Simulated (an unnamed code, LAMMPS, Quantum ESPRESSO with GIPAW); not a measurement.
# Reading the 29Si spectrum of a model silicate glass

The model is a silicate glass of 24 atoms, Si4K8O12, relaxed by DFT. Its 29Si parameters were calculated by GIPAW (PBE, shifts against TMS).

Simulated spectrum: 29Si MAS at 20 kHz, 11.7 T (99.0 MHz), lines broadened by 6 ppm; rigid lattice, with dipolar and J couplings left out.

δ (ppm), intensity and a bar:
```
    -46.0       0.00 
    -48.0       0.00 
    -50.0       0.00 
    -52.0       0.00 
    -54.0       0.01 
    -56.0       0.01 
    -58.0       0.01 
    -60.0       0.01 
    -62.0       0.02 #
    -64.0       0.04 #
    -66.0       0.12 ####
    -68.0       0.32 ##########
    -70.0       0.55 #################
    -70.8       0.58 #################
    -72.0       0.52 ################
    -74.0       0.31 #########
    -76.0       0.28 ########
    -78.0       0.53 ################
    -80.0       0.90 ###########################
    -81.4       1.00 ##############################
    -82.0       0.98 #############################
    -84.0       0.70 #####################
    -86.1       0.39 ############
    -88.1       0.37 ###########
    -90.1       0.54 ################
    -91.1       0.58 ##################
    -92.1       0.54 ################
    -94.1       0.30 #########
    -96.1       0.11 ###
    -98.1       0.04 #
   -100.1       0.02 #
   -102.1       0.01 
   -104.1       0.01 
   -106.1       0.01 
   -108.1       0.01 
   -110.1       0.01 
   -112.1       0.00 
   -114.1       0.00 
   -116.0       0.00
```

Well-separated maxima, weaker and overlapping ones left out (ppm: height): -70.8: 0.58, -81.4: 1.00, -91.1: 0.58.

```csv
line,δ_iso (ppm),span on the shift scale (ppm)
1,-70.8,82.2
2,-80.2,102.4
3,-82.7,107.1
4,-91.1,86.4
```

Which structural unit stands behind each line?

In the model: Q1: line 1; Q2: lines 2, 3; Q3: line 4. The classes stand apart in shift.

```csv
atom,surroundings,further,mean bond (Å),bridge angle (°),δ_iso (ppm)
Si3,Q1,next 1 Si,1.663,155,-70.8
Si2,Q2,next 2 Si,1.656,134,-80.2
Si1,Q2,next 2 Si,1.656,144,-82.7
Si4,Q3,next 3 Si,1.651,142,-91.1
```

The mean 29Si shift falls with the number of bridging anions, by 10 to 11 ppm per bridge from Q1 to Q3, the order on which Qn assignments rest, though with so few atoms angles weigh in as well. A cell this small, quenched at 20 K/ps, samples local units but gives no reliable shares of them. The k mesh (2×2×2, shifted) is coarse and was not converged for this cell. The reference line of 29Si has a scatter of 1.4 ppm.

Wall times in the study that this comes from, which may hold more runs than are used here (PBE, K2SiO3, 24 atoms, k-mesh 2×2×2, cutoff 50 Ry), all on 4 MPI ranks of Arm Neoverse V1, shared host:

| program | run | wall time |
| --- | --- | --- |
| Quantum ESPRESSO's pw.x | SCF | 2.8 min |
| Quantum ESPRESSO's gipaw.x | NMR shieldings | 34 min |

Each time is that of one step. Some steps read the files of earlier runs, which need not all be listed here.

[Logs are printed without paths, hosts, clocks, repeated set-up lines and the standing remarks that a program may print on its own settings, such as how far it seeks lower states.]

[Hosts, paths, dates, database ids (printed as entryN), source tags and the programs' standing remarks are cut or masked in the printed files.]

[Where a shifted k mesh is named, it is that of the shielding runs; field gradients and relaxations by the unnamed code can have run on the unshifted mesh.]

[This study's Quantum ESPRESSO runs used a patched development version (8.0dev).]
